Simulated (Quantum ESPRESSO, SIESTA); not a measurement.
# rocksalt HfN: electronic free energy of the static lattice less the lowest against volume, fitted and tested on a withheld row

System: rocksalt HfN, 1 Hf and 1 N in the cell, space group Fm-3m.

Method: Kohn-Sham DFT, PBEsol, GBRV 1.5 ultrasoft pseudopotentials, plane waves (Quantum ESPRESSO 7.5). Settings shared by all rows: setting pp gbrv-pbesol-1.5, setting xc PBEsol, setting ecut 50, setting ecutrho 300, setting stress on, setting alpha 0.3, setting mix plain, setting width 0.1, setting sym 1, setting ε 1.00e-8, setting k (12, 12, 12), 12×12×12 k-mesh.

Each row is one run; the cell is scaled evenly and the fractional positions agree within 0.0002.

Computed values, one withheld (times on 2 MPI ranks of Intel Xeon Platinum 8488C (Sapphire Rapids), shared host):

| volume (Å³/atom) | electronic free energy of the static lattice less the lowest (meV/atom) | time |
| --- | --- | --- |
| 10.761 | 32.7 | 8.3 s |
| 10.995 | 11.7 | 8.4 s |
| 11.229 | ? | 8.6 s |
| 11.463 | 0.0 | 9.1 s |
| 11.697 | 7.1 | 9.2 s |
| 11.931 | 21.7 | 9.2 s |
| 12.165 | 43.0 | 9.2 s |
| 12.399 | 70.3 | 9.3 s |
| 12.633 | 103.0 | 9.2 s |

Q: Choose a law, fit it, and give the withheld electronic free energy of the static lattice less the lowest (volume = 11.229 Å³/atom).

**Law.** Energy against volume follows the Birch–Murnaghan form, which is a polynomial in the Eulerian strain: third order, a cubic in t = (V/11.697)^(−2/3) − 1. In symbols, E = c0 + c1 t + c2 t² + c3 t³, with electronic free energy of the static lattice less the lowest in meV/atom.

**Fit.** Least squares on 8 rows gives c0 = 7.1, c1 = -824.954, c2 = 22026.2 and c3 = 3983.8.

| volume (Å³/atom) | t | computed | fit | computed − fit |
| --- | --- | --- | --- | --- |
| 10.761 | 0.057177 | 32.7 | 32.69 | 0.01 |
| 10.995 | 0.042124 | 11.7 | 11.73 | -0.03 |
| 11.463 | 0.013563 | 0.0 | -0.03 | 0.03 |
| 11.697 | 0 | 7.1 | 7.10 | 0.00 |
| 11.931 | -0.013118 | 21.7 | 21.70 | 0.00 |
| 12.165 | -0.025815 | 43.0 | 43.01 | -0.01 |
| 12.399 | -0.03811 | 70.3 | 70.31 | -0.01 |
| 12.633 | -0.050025 | 103.0 | 102.99 | 0.01 |

The slope vanishes at t = 0.01863, so the minimum lies at V = 11.697 × (1 + t)^(−3/2) = 11.38 Å³/atom. There B = V d²E/dV² = (4/9)(1 + t)² (d²E/dt²) / V = 289 GPa.

**Prediction.** At volume = 11.229 Å³/atom, t = 0.027596, so the law predicts 1.19 meV/atom. The computed value is 1.2 meV/atom, within one unit of its last digit of the prediction. The row lies between fitted rows, so this is an interpolation. The miss is of the size of the rounding of the printed values.

[Hosts, paths, dates, database ids (printed as entryN), source tags and the programs' standing remarks are cut or masked in the printed files.]
